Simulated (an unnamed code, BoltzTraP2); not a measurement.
# Strain and the band edges of ZrC (invented, zincblende type)

What does a small strain do to the gap and valleys of ZrC (invented, zincblende type)? The cell was relaxed beforehand at this level; its volume lies 28.1 % under that of the starting entry.

Main program and level: unnamed code; DFT PBE, scalar-relativistic, plane waves, PAW.

## 1. Starting point

The structure is cubic, space group F-43m (No. 216). The conventional cell has a = 5.091 Å, b = 5.091 Å, c = 5.091 Å, α = 90.00°, β = 90.00°, γ = 90.00°. Nearest to Zr lie 4 C at 2.20 Å. C has 4 Zr at 2.20 Å nearest. Farther neighbours are not listed.

## 2. Tight relaxation

The runs that follow take small differences, which need a base closer to rest than an ordinary relaxation gives.

input.yaml

```yaml
crystal:
  lattice:
    - [0.0, 2.5452753971, 2.5452753971]
    - [2.5452753971, 0.0, 2.5452753971]
    - [2.5452753971, 2.5452753971, 0.0]
  atoms:
    - { symbol: Zr, position: [0.0, 0.0, 0.0] }
    - { symbol: C, position: [0.75, 0.75, 0.75] }
kpoints:
  mp_grid: { grid: [12, 12, 12] }
hamiltonian:
  xc: pbe
scf:
  occupations: { method: fixed }
output:
  forces: true
  stress: true
  eigenvalues: true
relax:
  adjacent_minimum: "off"
  f_tol: 0.001
  max_steps: 60
  cell: { stress_tol: 0.01 }
```

Launch:

```console
dft run input.yaml --threads 2 --pin off --max-ram 5120MiB --backend cpu --events-out ev --progress --plain --runs-dir out
```

Numbers of over 12 decimals in the logs are rounded to 6 here.

The log of the run:

```text
Engine: dft, aarch64-unknown-linux-gnu
Pseudopotentials: kind: paw
Pseudopotential: Zr, paw, valence charge 12, recommended cutoff 420 eV (normal), Zr.paw
Pseudopotential: C, paw, valence charge 4, recommended cutoff 420 eV (normal), C.paw
Functional definition: PBE
  parameter kappa = 0.804
  parameter beta = 0.066725
  exchange = pbe_x(kappa = kappa, mu = beta*pi^2/3)
[...]
--- Relaxed structure (1 steps of the walk, 1 accepted, 1 SCFs on fresh bases) ---
  F+E_penalty+E_count = -4435.26002467 eV   max|allowed force component| = 4.071e-16 eV/Å   (the final SCF, on the basis selected at the relaxed cell)
  cell:  # Å, volume = 32.9788 Å³
    - [0.0, 2.5452753971, 2.5452753971]
    - [2.5452753971, 0.0, 2.5452753971]
    - [2.5452753971, 2.5452753971, 0.0]
  atoms:
    - { symbol: Zr, position: [0.0, 0.0, 0.0] }
    - { symbol: C, position: [0.75, 0.75, 0.75] }
[key lines of the parts left out:]
SCF converged after 6 iterations
Free energy (F): -4435.260025 eV
Fermi energy:    10.705995 eV
P = ⅓ Tr σ = 0.0012 GPa (0.012 kbar)
```

Run time: 3.1 s. Hardware: 2 threads of Arm Neoverse V2, shared host; peak memory 0.33 GiB.

Little changed from the start: no atom moved by 0.005 Å and no cell edge by 0.1 %.

Numbers from this step:

| Item | Value |
| --- | --- |
| free energy | -4435.2600 eV |
| pressure | 0.001236 GPa |
| energy per atom | -2217.6300 eV |
| volume per atom | 16.49 Å³ |
| VBM k | 0, -0.5, -0.5 |
| CBM k | 0, 0.4167, -0.4167 |
| gap on the ground-state mesh | 0.4901 eV |
| direct gap on the ground-state mesh | 0.5686 eV |

## 3. Effective masses

Central differences along 13 directions give the curvature at each extremum. Two step lengths are used, which the caption names.

input.yaml, the sections that differ from step 2:

```yaml
scf:
  occupations: { method: gaussian, width: 0.01 }
  n_extra_bands: 8
output:
  eigenvalues: true
  eigenstates:
    kpoints:
      - [0.0, 0.407019189, -0.407019189]
      - [0.0, 0.410259934, -0.403778444]
      - [0.003240745, 0.407019189, -0.403778444]
      - [0.003240745, 0.410259934, -0.407019189]
      - [0.002291553, 0.409310742, -0.402436083]
      - [-0.002291553, 0.409310742, -0.407019189]
      - [0.002291553, 0.411602295, -0.404727636]
      - [-0.002291553, 0.407019189, -0.404727636]
      [... 204 more points cut here ...]
checkpoint:
  read: start.run
  write: ck
  compress: false
  write_wavefunctions: false
  write_every: 100000
# crystal, kpoints, hamiltonian: as in step 2
# relax: removed
```

The log of the run:

```text
Warning: checkpoint.read: basis.xc_grid differs: saved 2, current 1 (points along each axis for each point of the dense box; where the key is left out runs that use forces, runs that use the stress, dielectric runs by a finite field, finite-displacement phonons, runs of phonons.displacement_patterns under a GGA or a meta-GGA, phonons by method: dfpt, dielectric runs by the response, runs on support functions, runs on [...]
[...]
--- Band table (eV; the first three rows and the last of 72) ---
  k-point 0: bands = [... 4 lower, 0.8564, 8.4210, 8.4210, 8.4210, 13.7611, 13.7611, 14.0466, 19.0833, ... 4 higher]
  k-point 1: bands = [... 4 lower, 0.9503, 8.3026, 8.4777, 8.4777, 13.6815, 13.6815, 14.3573, 18.8992, ... 4 higher]
  k-point 2: bands = [... 4 lower, 1.2025, 8.0707, 8.6245, 8.6245, 13.5398, 13.5398, 15.0778, 18.5340, ... 4 higher]
  k-point 71: bands = [... 4 lower, 2.5439, 8.0876, 9.3522, 10.6463, 11.2148, 13.7242, 15.2665, 16.4724, ... 4 higher]
[key lines of the parts left out:]
SCF converged after 6 iterations
Free energy (F): -4435.260030 eV
Fermi energy:    10.950955 eV
```

It took 4.6 s on 2 threads; peak memory 0.32 GiB.

This step gave:

- gap: 0.4806 eV
- least direct gap at the extrema: 0.5627 eV

Principal masses from central differences at 0.008 and 0.03 1/Å; none where several bands meet, where no mass tensor could be fitted or where the gap at the point is too small for a parabola; further search points (duplicates, points on the flank of a listed extremum, points without a mass tensor) are left out. Band extrema:

| band | point | k1 | k2 | k3 | valleys in the zone | degeneracy | E - E_VBM (eV) | direct gap there (eV) | m1 (m_e) | m2 (m_e) | m3 (m_e) | DOS mass of one valley (m_e) | conductivity mass (m_e) | non-parabolicity (1/eV) |
| --- | --- | --- | --- | --- | --- | --- | --- | --- | --- | --- | --- | --- | --- | --- |
| conduction | (0.09,-0.56,-0.35) | 0.0888 | 0.4418 | -0.353 | 24 | 1 | 0.4806 | 0.5627 | 0.2 | 0.365 | 11.4 | 0.94 | 0.383 | - |
| conduction | Γ-X 0.83 | 0 | 0.4169 | 0.4169 | 6 | 1 | 0.6071 | 0.8614 | 0.473 | 0.473 | 1.78 | 0.735 | 0.626 | - |
| valence | X | 0 | -0.5 | -0.5 | 3 | 2 | 0 | 0.6352 | - | - | - | - | - | - |

The refined gap is 0.481 eV, 9 meV under the value on the ground-state mesh, which misses an extremum.

## 4. Strained cell: uniform, +0.5 %

Uniform scaling of the cell gives the volume potentials and the stiffness against it.

The cell differs from the one that the last finished run ended in (a 3.600 → 3.618 Å, b 3.600 → 3.618 Å, c 3.600 → 3.618 Å).

input.yaml

```yaml
crystal:
  lattice:
    - [0.0, 2.5580017741, 2.5580017741]
    - [2.5580017741, 0.0, 2.5580017741]
    - [2.5580017741, 2.5580017741, 0.0]
  atoms:
    - { symbol: Zr, position: [0.0, 0.0, 0.0] }
    - { symbol: C, position: [0.75, 0.75, 0.75] }
kpoints:
  mp_grid: { grid: [10, 10, 10] }
hamiltonian:
  xc: pbe
scf:
  occupations: { method: gaussian, width: 0.01 }
  n_extra_bands: 7
output:
  forces: true
  stress: true
  eigenvalues: true
  eigenstates:
    kpoints:
      - [0.0, -0.407019189, 0.407019189]
      - [-0.407019189, 0.0, 0.407019189]
      - [-0.407019189, 0.407019189, 0.0]
      - [-0.407019189, 0.185961622, -0.407019189]
      - [-0.407019189, -0.407019189, 0.185961622]
      - [0.185961622, -0.407019189, -0.407019189]
      - [-0.088805063, -0.44176808, 0.352963017]
      - [-0.44176808, -0.088805063, 0.352963017]
      - [-0.088805063, 0.352963017, -0.44176808]
      - [-0.44176808, 0.352963017, -0.088805063]
      - [0.352963017, -0.088805063, -0.44176808]
      - [0.352963017, -0.44176808, -0.088805063]
      - [0.0, 0.416898912, 0.416898912]
      - [0.416898912, 0.0, 0.416898912]
      - [0.416898912, 0.416898912, 0.0]
      - [0.0, 0.5, 0.5]
      - [0.5, 0.0, 0.5]
      - [0.5, 0.5, 0.0]
  write_potential: true
  volumetric_format: npy
```

The log of the run:

```text
[...]
Crystal: 2 atoms, lattice volume = 33.476 Å³
Basis set: ecut = 420 eV, 645 PW (Γ), exchange–correlation on 50×50×50 points (8 copies of the dense FFT grid, shifted against one another)
Bands: 15, of which v1, the nominal top of the filled ones, is band 8 counted from 1 (7 counted from 0)
Symmetry: 24 space group operations
[...]
k-points: 47 of 1000 (time reversal used)
[...]
k-point 0: bands = [... 4 lower, 0.6955, 8.2594, 8.2594, 8.2594, 13.5166, 13.5166, 13.7912, 18.7814, ... 3 higher]
  k-point 1: bands = [... 4 lower, 0.8256, 8.0957, 8.3382, 8.3382, 13.4112, 13.4112, 14.2244, 18.5273, ... 3 higher]
  k-point 2: bands = [... 4 lower, 1.1582, 7.8308, 8.5284, 8.5284, 13.2717, 13.2717, 15.0964, 18.1235, ... 3 higher]
  k-point 46: bands = [... 4 lower, 2.3447, 7.7530, 9.3670, 10.4541, 11.0074, 13.5381, 14.9788, 16.1099, ... 3 higher]
[key lines of the parts left out:]
SCF converged after 6 iterations
Free energy (F): -4435.257001 eV
Fermi energy:    10.741938 eV
P = ⅓ Tr σ = -2.1348 GPa (-21.348 kbar)
```

Elapsed: 2 s, on 2 threads; peak memory 0.34 GiB; 3.4 s of CPU time.

From the run's Fermi level; bands 1 to 8 are filled. Levels at the listed points:

| k1 | k2 | k3 | band 6 (eV) | band 7 (eV) | band 8 (eV) | band 9 (eV) | band 10 (eV) | band 11 (eV) |
| --- | --- | --- | --- | --- | --- | --- | --- | --- |
| 0 | -0.407 | 0.407 | -3.429 | -0.5751 | -0.5026 | 0.2442 | 3.478 | 3.737 |
| -0.407 | 0 | 0.407 | -3.429 | -0.5751 | -0.5026 | 0.2442 | 3.478 | 3.737 |
| -0.407 | 0.407 | 0 | -3.429 | -0.5751 | -0.5026 | 0.2442 | 3.478 | 3.737 |
| -0.407 | 0.186 | -0.407 | -3.429 | -0.5751 | -0.5026 | 0.2442 | 3.478 | 3.737 |
| -0.407 | -0.407 | 0.186 | -3.429 | -0.5751 | -0.5026 | 0.2442 | 3.478 | 3.737 |
| 0.186 | -0.407 | -0.407 | -3.429 | -0.5751 | -0.5026 | 0.2442 | 3.478 | 3.737 |
| -0.0888 | -0.4418 | 0.353 | -3.264 | -0.9771 | -0.3307 | 0.2419 | 3.11 | 4.011 |
| -0.4418 | -0.0888 | 0.353 | -3.264 | -0.9771 | -0.3307 | 0.2419 | 3.11 | 4.011 |
| -0.0888 | 0.353 | -0.4418 | -3.264 | -0.9771 | -0.3307 | 0.2419 | 3.11 | 4.011 |
| -0.4418 | 0.353 | -0.0888 | -3.264 | -0.9771 | -0.3307 | 0.2419 | 3.11 | 4.011 |
| 0.353 | -0.0888 | -0.4418 | -3.264 | -0.9771 | -0.3307 | 0.2419 | 3.11 | 4.011 |
| 0.353 | -0.4418 | -0.0888 | -3.264 | -0.9771 | -0.3307 | 0.2419 | 3.11 | 4.011 |
| 0 | 0.4169 | 0.4169 | -3.805 | -0.4988 | -0.4988 | 0.3656 | 4.023 | 4.724 |
| 0.4169 | 0 | 0.4169 | -3.805 | -0.4988 | -0.4988 | 0.3656 | 4.023 | 4.724 |
| 0.4169 | 0.4169 | 0 | -3.805 | -0.4988 | -0.4988 | 0.3656 | 4.023 | 4.724 |
| 0 | 0.5 | 0.5 | -3.822 | -0.2505 | -0.2505 | 0.3888 | 4.133 | 4.286 |
| 0.5 | 0 | 0.5 | -3.822 | -0.2505 | -0.2505 | 0.3888 | 4.133 | 4.286 |
| 0.5 | 0.5 | 0 | -3.822 | -0.2505 | -0.2505 | 0.3888 | 4.133 | 4.286 |

The pressure is -2.13 GPa.

The run ends at a pressure of -2.13 GPa.

## 5. Strained cell: uniform, -0.5 %

The same strain reversed: the difference of the two runs gives the linear term.

The cell differs from the one that the last finished run ended in (a 3.618 → 3.582 Å, b 3.618 → 3.582 Å, c 3.618 → 3.582 Å).

input.yaml, as its differences from that of step 4:

```diff
@@ -2,5 +2,5 @@
   lattice:
-    - [0.0, 2.5580017741, 2.5580017741]
-    - [2.5580017741, 0.0, 2.5580017741]
-    - [2.5580017741, 2.5580017741, 0.0]
+    - [0.0, 2.5325490201, 2.5325490201]
+    - [2.5325490201, 0.0, 2.5325490201]
+    - [2.5325490201, 2.5325490201, 0.0]
   atoms:
```

The log of the run:

```text
[...]
Crystal: 2 atoms, lattice volume = 32.487 Å³
Basis set: ecut = 420 eV, 609 PW (Γ), exchange–correlation on 48×48×48 points (8 copies of the dense FFT grid, shifted against one another)
Bands: 15, of which v1, the nominal top of the filled ones, is band 8 counted from 1 (7 counted from 0)
Symmetry: 24 space group operations
[...]
k-points: 47 of 1000 (time reversal used)
[...]
k-point 0: bands = [... 4 lower, 1.0188, 8.5835, 8.5835, 8.5835, 14.0087, 14.0087, 14.3048, 19.3877, ... 3 higher]
  k-point 1: bands = [... 4 lower, 1.1559, 8.4211, 8.6654, 8.6654, 13.8965, 13.8965, 14.7429, 19.1320, ... 3 higher]
  k-point 2: bands = [... 4 lower, 1.5050, 8.1626, 8.8630, 8.8630, 13.7481, 13.7481, 15.6188, 18.7516, ... 3 higher]
  k-point 46: bands = [... 4 lower, 2.7394, 8.0750, 9.7597, 10.8549, 11.4432, 14.0377, 15.5452, 16.7196, ... 3 higher]
[key lines of the parts left out:]
SCF converged after 6 iterations
Free energy (F): -4435.256912 eV
Fermi energy:    11.158567 eV
P = ⅓ Tr σ = 2.2622 GPa (22.622 kbar)
```

Elapsed: 1.5 s, on 2 threads; peak memory 0.34 GiB.

From the run's Fermi level; bands 1 to 8 are filled. Levels at the listed points:

| k1 | k2 | k3 | band 6 (eV) | band 7 (eV) | band 8 (eV) | band 9 (eV) | band 10 (eV) | band 11 (eV) |
| --- | --- | --- | --- | --- | --- | --- | --- | --- |
| 0 | -0.407 | 0.407 | -3.539 | -0.5795 | -0.484 | 0.2323 | 3.584 | 3.863 |
| -0.407 | 0 | 0.407 | -3.539 | -0.5795 | -0.484 | 0.2323 | 3.584 | 3.863 |
| -0.407 | 0.407 | 0 | -3.539 | -0.5795 | -0.484 | 0.2323 | 3.584 | 3.863 |
| -0.407 | 0.186 | -0.407 | -3.539 | -0.5795 | -0.484 | 0.2323 | 3.584 | 3.863 |
| -0.407 | -0.407 | 0.186 | -3.539 | -0.5795 | -0.484 | 0.2323 | 3.584 | 3.863 |
| 0.186 | -0.407 | -0.407 | -3.539 | -0.5795 | -0.484 | 0.2323 | 3.584 | 3.863 |
| -0.0888 | -0.4418 | 0.353 | -3.368 | -0.9879 | -0.3208 | 0.2346 | 3.204 | 4.148 |
| -0.4418 | -0.0888 | 0.353 | -3.368 | -0.9879 | -0.3208 | 0.2346 | 3.204 | 4.148 |
| -0.0888 | 0.353 | -0.4418 | -3.368 | -0.9879 | -0.3208 | 0.2346 | 3.204 | 4.148 |
| -0.4418 | 0.353 | -0.0888 | -3.368 | -0.9879 | -0.3208 | 0.2346 | 3.204 | 4.148 |
| 0.353 | -0.0888 | -0.4418 | -3.368 | -0.9879 | -0.3208 | 0.2346 | 3.204 | 4.148 |
| 0.353 | -0.4418 | -0.0888 | -3.368 | -0.9879 | -0.3208 | 0.2346 | 3.204 | 4.148 |
| 0 | 0.4169 | 0.4169 | -3.927 | -0.4969 | -0.4969 | 0.3637 | 4.16 | 4.884 |
| 0.4169 | 0 | 0.4169 | -3.927 | -0.4969 | -0.4969 | 0.3637 | 4.16 | 4.884 |
| 0.4169 | 0.4169 | 0 | -3.927 | -0.4969 | -0.4969 | 0.3637 | 4.16 | 4.884 |
| 0 | 0.5 | 0.5 | -3.947 | -0.2365 | -0.2365 | 0.3972 | 4.276 | 4.438 |
| 0.5 | 0 | 0.5 | -3.947 | -0.2365 | -0.2365 | 0.3972 | 4.276 | 4.438 |
| 0.5 | 0.5 | 0 | -3.947 | -0.2365 | -0.2365 | 0.3972 | 4.276 | 4.438 |

The pressure is 2.26 GPa.

The run ends at a pressure of 2.26 GPa.

## 6. Strained cell: along z, +0.5 %

A stretch along z lowers the symmetry: it can split degenerate edges and shift valleys on the z axis against those on x and y.

The cell differs from the one that the last finished run ended in (a 3.582 → 3.609 Å, b 3.582 → 3.609 Å, c 3.582 → 3.600 Å).

input.yaml, as its differences from that of step 5:

```diff
@@ -2,5 +2,5 @@
   lattice:
-    - [0.0, 2.5325490201, 2.5325490201]
-    - [2.5325490201, 0.0, 2.5325490201]
-    - [2.5325490201, 2.5325490201, 0.0]
+    - [0.0, 2.5452753971, 2.5580017741]
+    - [2.5452753971, 0.0, 2.5580017741]
+    - [2.5452753971, 2.5452753971, 0.0]
   atoms:
```

The log of the run:

```text
[...]
Crystal: 2 atoms, lattice volume = 33.144 Å³
Basis set: ecut = 420 eV, 645 PW (Γ), exchange–correlation on 50×50×50 points (8 copies of the dense FFT grid, shifted against one another)
Bands: 15, of which v1, the nominal top of the filled ones, is band 8 counted from 1 (7 counted from 0)
Symmetry: 8 space group operations
[...]
k-points: 102 of 1000 (time reversal used)
[...]
k-point 0: bands = [... 4 lower, 0.8016, 8.3570, 8.3711, 8.3711, 13.6529, 13.7035, 13.9623, 18.9353, ... 3 higher]
  k-point 1: bands = [... 4 lower, 0.9340, 8.2031, 8.4412, 8.4515, 13.5484, 13.5937, 14.3963, 18.7252, ... 3 higher]
  k-point 2: bands = [... 4 lower, 1.2721, 7.9401, 8.6318, 8.6460, 13.4125, 13.4452, 15.2692, 18.3306, ... 3 higher]
  k-point 101: bands = [... 4 lower, 2.4548, 7.0135, 10.6441, 10.6441, 11.2482, 15.0614, 15.1992, 15.7696, ... 3 higher]
[key lines of the parts left out:]
SCF converged after 6 iterations
Free energy (F): -4435.259884 eV
Fermi energy:    10.880902 eV
P = ⅓ Tr σ = -0.7285 GPa (-7.285 kbar)
```

It took 2.9 s on 2 threads; peak memory 0.35 GiB.

From the run's Fermi level; bands 1 to 8 are filled. Levels at the listed points:

| k1 | k2 | k3 | band 6 (eV) | band 7 (eV) | band 8 (eV) | band 9 (eV) | band 10 (eV) | band 11 (eV) |
| --- | --- | --- | --- | --- | --- | --- | --- | --- |
| 0 | -0.407 | 0.407 | -3.466 | -0.584 | -0.5007 | 0.2444 | 3.51 | 3.785 |
| -0.407 | 0 | 0.407 | -3.466 | -0.584 | -0.5007 | 0.2444 | 3.51 | 3.785 |
| -0.407 | 0.407 | 0 | -3.468 | -0.5673 | -0.494 | 0.2281 | 3.513 | 3.76 |
| -0.407 | 0.186 | -0.407 | -3.466 | -0.584 | -0.5007 | 0.2444 | 3.51 | 3.785 |
| -0.407 | -0.407 | 0.186 | -3.468 | -0.5673 | -0.494 | 0.2281 | 3.513 | 3.76 |
| 0.186 | -0.407 | -0.407 | -3.466 | -0.584 | -0.5007 | 0.2444 | 3.51 | 3.785 |
| -0.0888 | -0.4418 | 0.353 | -3.298 | -0.9815 | -0.324 | 0.237 | 3.139 | 4.039 |
| -0.4418 | -0.0888 | 0.353 | -3.298 | -0.9815 | -0.324 | 0.237 | 3.139 | 4.039 |
| -0.0888 | 0.353 | -0.4418 | -3.3 | -0.9906 | -0.3451 | 0.2507 | 3.145 | 4.08 |
| -0.4418 | 0.353 | -0.0888 | -3.301 | -0.9753 | -0.3189 | 0.2263 | 3.133 | 4.044 |
| 0.353 | -0.0888 | -0.4418 | -3.3 | -0.9906 | -0.3451 | 0.2507 | 3.145 | 4.08 |
| 0.353 | -0.4418 | -0.0888 | -3.301 | -0.9753 | -0.3189 | 0.2263 | 3.133 | 4.044 |
| 0 | 0.4169 | 0.4169 | -3.846 | -0.5186 | -0.4919 | 0.3735 | 4.063 | 4.787 |
| 0.4169 | 0 | 0.4169 | -3.846 | -0.5186 | -0.4919 | 0.3735 | 4.063 | 4.787 |
| 0.4169 | 0.4169 | 0 | -3.849 | -0.4894 | -0.4894 | 0.3426 | 4.071 | 4.755 |
| 0 | 0.5 | 0.5 | -3.864 | -0.2628 | -0.2432 | 0.4009 | 4.17 | 4.351 |
| 0.5 | 0 | 0.5 | -3.864 | -0.2628 | -0.2432 | 0.4009 | 4.17 | 4.351 |
| 0.5 | 0.5 | 0 | -3.867 | -0.2368 | -0.2368 | 0.3673 | 4.181 | 4.318 |

At this level the gap is 0.47 eV on the k-mesh of the self-consistent run, which can miss the band edges.

## 7. Strained cell: along z, -0.5 %

The opposite sign, so that central differences cancel the even orders.

The cell differs from the one that the last finished run ended in (a 3.609 → 3.591 Å, b 3.609 → 3.591 Å, γ 59.8 → 60.2°).

input.yaml, as its differences from that of step 6:

```diff
@@ -2,4 +2,4 @@
   lattice:
-    - [0.0, 2.5452753971, 2.5580017741]
-    - [2.5452753971, 0.0, 2.5580017741]
+    - [0.0, 2.5452753971, 2.5325490201]
+    - [2.5452753971, 0.0, 2.5325490201]
     - [2.5452753971, 2.5452753971, 0.0]
```

The log of the run:

```text
[...]
Crystal: 2 atoms, lattice volume = 32.814 Å³
Basis set: ecut = 420 eV, 629 PW (Γ), exchange–correlation on 48×48×50 points (8 copies of the dense FFT grid, shifted against one another)
Bands: 15, of which v1, the nominal top of the filled ones, is band 8 counted from 1 (7 counted from 0)
Symmetry: 8 space group operations
[...]
k-points: 102 of 1000 (time reversal used)
[...]
k-point 0: bands = [... 4 lower, 0.9094, 8.4698, 8.4698, 8.4839, 13.8180, 13.8662, 14.1337, 19.1602, ... 3 higher]
  k-point 1: bands = [... 4 lower, 1.0441, 8.3116, 8.5501, 8.5608, 13.7104, 13.7552, 14.5692, 18.9271, ... 3 higher]
  k-point 2: bands = [... 4 lower, 1.3877, 8.0507, 8.7432, 8.7577, 13.5713, 13.6040, 15.4433, 18.5400, ... 3 higher]
  k-point 101: bands = [... 4 lower, 2.5764, 7.1158, 10.7661, 10.7661, 11.4352, 15.2451, 15.4207, 15.9643, ... 3 higher]
[key lines of the parts left out:]
SCF converged after 6 iterations
Free energy (F): -4435.259858 eV
Fermi energy:    11.023804 eV
P = ⅓ Tr σ = 0.7364 GPa (7.364 kbar)
```

The job ended after 2.7 s (2 threads; peak memory 0.35 GiB).

From the run's Fermi level; bands 1 to 8 are filled. Levels at the listed points:

| k1 | k2 | k3 | band 6 (eV) | band 7 (eV) | band 8 (eV) | band 9 (eV) | band 10 (eV) | band 11 (eV) |
| --- | --- | --- | --- | --- | --- | --- | --- | --- |
| 0 | -0.407 | 0.407 | -3.508 | -0.5787 | -0.494 | 0.2255 | 3.543 | 3.806 |
| -0.407 | 0 | 0.407 | -3.508 | -0.5787 | -0.494 | 0.2255 | 3.543 | 3.806 |
| -0.407 | 0.407 | 0 | -3.506 | -0.5945 | -0.501 | 0.242 | 3.541 | 3.832 |
| -0.407 | 0.186 | -0.407 | -3.508 | -0.5787 | -0.494 | 0.2255 | 3.543 | 3.806 |
| -0.407 | -0.407 | 0.186 | -3.506 | -0.5945 | -0.501 | 0.242 | 3.541 | 3.832 |
| 0.186 | -0.407 | -0.407 | -3.508 | -0.5787 | -0.494 | 0.2255 | 3.543 | 3.806 |
| -0.0888 | -0.4418 | 0.353 | -3.34 | -0.9915 | -0.3355 | 0.2326 | 3.167 | 4.111 |
| -0.4418 | -0.0888 | 0.353 | -3.34 | -0.9915 | -0.3355 | 0.2326 | 3.167 | 4.111 |
| -0.0888 | 0.353 | -0.4418 | -3.338 | -0.9817 | -0.3144 | 0.2187 | 3.16 | 4.07 |
| -0.4418 | 0.353 | -0.0888 | -3.337 | -0.9972 | -0.3403 | 0.2433 | 3.173 | 4.107 |
| 0.353 | -0.0888 | -0.4418 | -3.338 | -0.9817 | -0.3144 | 0.2187 | 3.16 | 4.07 |
| 0.353 | -0.4418 | -0.0888 | -3.337 | -0.9972 | -0.3403 | 0.2433 | 3.173 | 4.107 |
| 0 | 0.4169 | 0.4169 | -3.893 | -0.5117 | -0.4846 | 0.3481 | 4.108 | 4.816 |
| 0.4169 | 0 | 0.4169 | -3.893 | -0.5117 | -0.4846 | 0.3481 | 4.108 | 4.816 |
| 0.4169 | 0.4169 | 0 | -3.89 | -0.5137 | -0.5137 | 0.3797 | 4.105 | 4.845 |
| 0 | 0.5 | 0.5 | -3.912 | -0.2516 | -0.2319 | 0.377 | 4.214 | 4.382 |
| 0.5 | 0 | 0.5 | -3.912 | -0.2516 | -0.2319 | 0.377 | 4.214 | 4.382 |
| 0.5 | 0.5 | 0 | -3.908 | -0.2577 | -0.2577 | 0.4114 | 4.221 | 4.397 |

The run ends at a pressure of 0.74 GPa.

[end of part 1 of 2]

[Launcher and loader lines and one remark on files are left out of these logs.]

[Logs are printed without paths, hosts, clocks, repeated set-up lines and the standing remarks that a program may print on its own settings, such as how far it seeks lower states.]

[Hosts, paths, dates, database ids (printed as entryN), source tags and the programs' standing remarks are cut or masked in the printed files.]
